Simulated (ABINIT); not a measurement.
Entries from a set of simulations; values are calculated unless marked as measured.

```
! title: GaBiSe3 (Pm-3m): zone-centre phonons
! method: DFT LDA, scalar-relativistic, plane waves, HGH norm-conserving pseudopotentials
! program: ABINIT 10.8.3
! settings of one run: cutoff 20 Ha, 6×6×6 k-mesh, nonlocal form Legendre, Gaussian occupations, smearing width 0.01 Ha, q point (0, 0, 0), tolvrs 1.00e-10
! notes: The structure was built from a prototype and need not be the compound’s stable phase. The program’s warnings: Pseudopotential file pspxc: 1, not equal TO input ixc: 7 
. These are harmonic frequencies at zero temperature: anharmonic shifts and linewidths and thermal expansion are left out. Spin-orbit coupling is left out, which can matter for the heavy elements here. The HGH files keep few electrons and have no core correction, which is cheap but rough for Bi and Ga. In a metal the frequencies hang on the k mesh and the smearing, most of all near Kohn anomalies.
! space group after relaxation: Pm-3m
! volume per atom: 22.6 Å³
! highest optical zone-centre mode (no LO-TO term): 235.4 cm⁻¹
! lowest optical zone-centre mode: -103.3 cm⁻¹
! imaginary optical modes at the zone centre (no q mesh in this session): yes
CELL_PARAMETERS angstrom
4.83200 0.00000 0.00000
0.00000 4.83200 0.00000
0.00000 0.00000 4.83200
ATOMIC_POSITIONS crystal
Bi 0.00000 0.00000 0.00000
Ga 0.50000 0.50000 0.50000
Se 0.50000 0.50000 0.00000
Se 0.50000 0.00000 0.50000
Se 0.00000 0.50000 0.50000
```

Measured cost of this study's runs, whether or not they are used above (ABINIT, LDA, GaBiSe3, 5 atoms), on shared hosts:

| run | k-mesh | cutoff | hardware | runs | wall time |
| --- | --- | --- | --- | --- | --- |
| single point | 4×4×4 | 20 Ha | 4 MPI ranks of Arm Neoverse V2 | 1 | 7.1 s |
| relax cell and atoms | 4×4×4 | 21 Ha | 4 MPI ranks of Arm Neoverse V2 | 2 | 10 to 44 s each |
| relax cell and atoms | 6×6×6 | 26 Ha | 4 MPI ranks of Arm Neoverse V2 | 1 | 45 s |
| single point | 6×6×6 | 20 Ha | 4 MPI ranks of Arm Neoverse V2 | 1 | 13 s |
| zone-centre linear response | 6×6×6 | 20 Ha | 4 MPI ranks of Arm Neoverse V2 | 1 | 97 s |
| zone-centre analysis | 6×6×6 | 20 Ha | 1 thread of Arm Neoverse V2 | 2 | 0.5 to 0.51 s each |

Each time is that of one step. Some steps read the files of earlier runs, which need not all be listed here.

[Host names and launcher messages were left out of these logs when they were recorded.]

[Logs are printed without paths, hosts, clocks, repeated set-up lines and the standing remarks that a program may print on its own settings, such as how far it seeks lower states.]

[Hosts, paths, dates, database ids (printed as entryN), source tags and the programs' standing remarks are cut or masked in the printed files.]
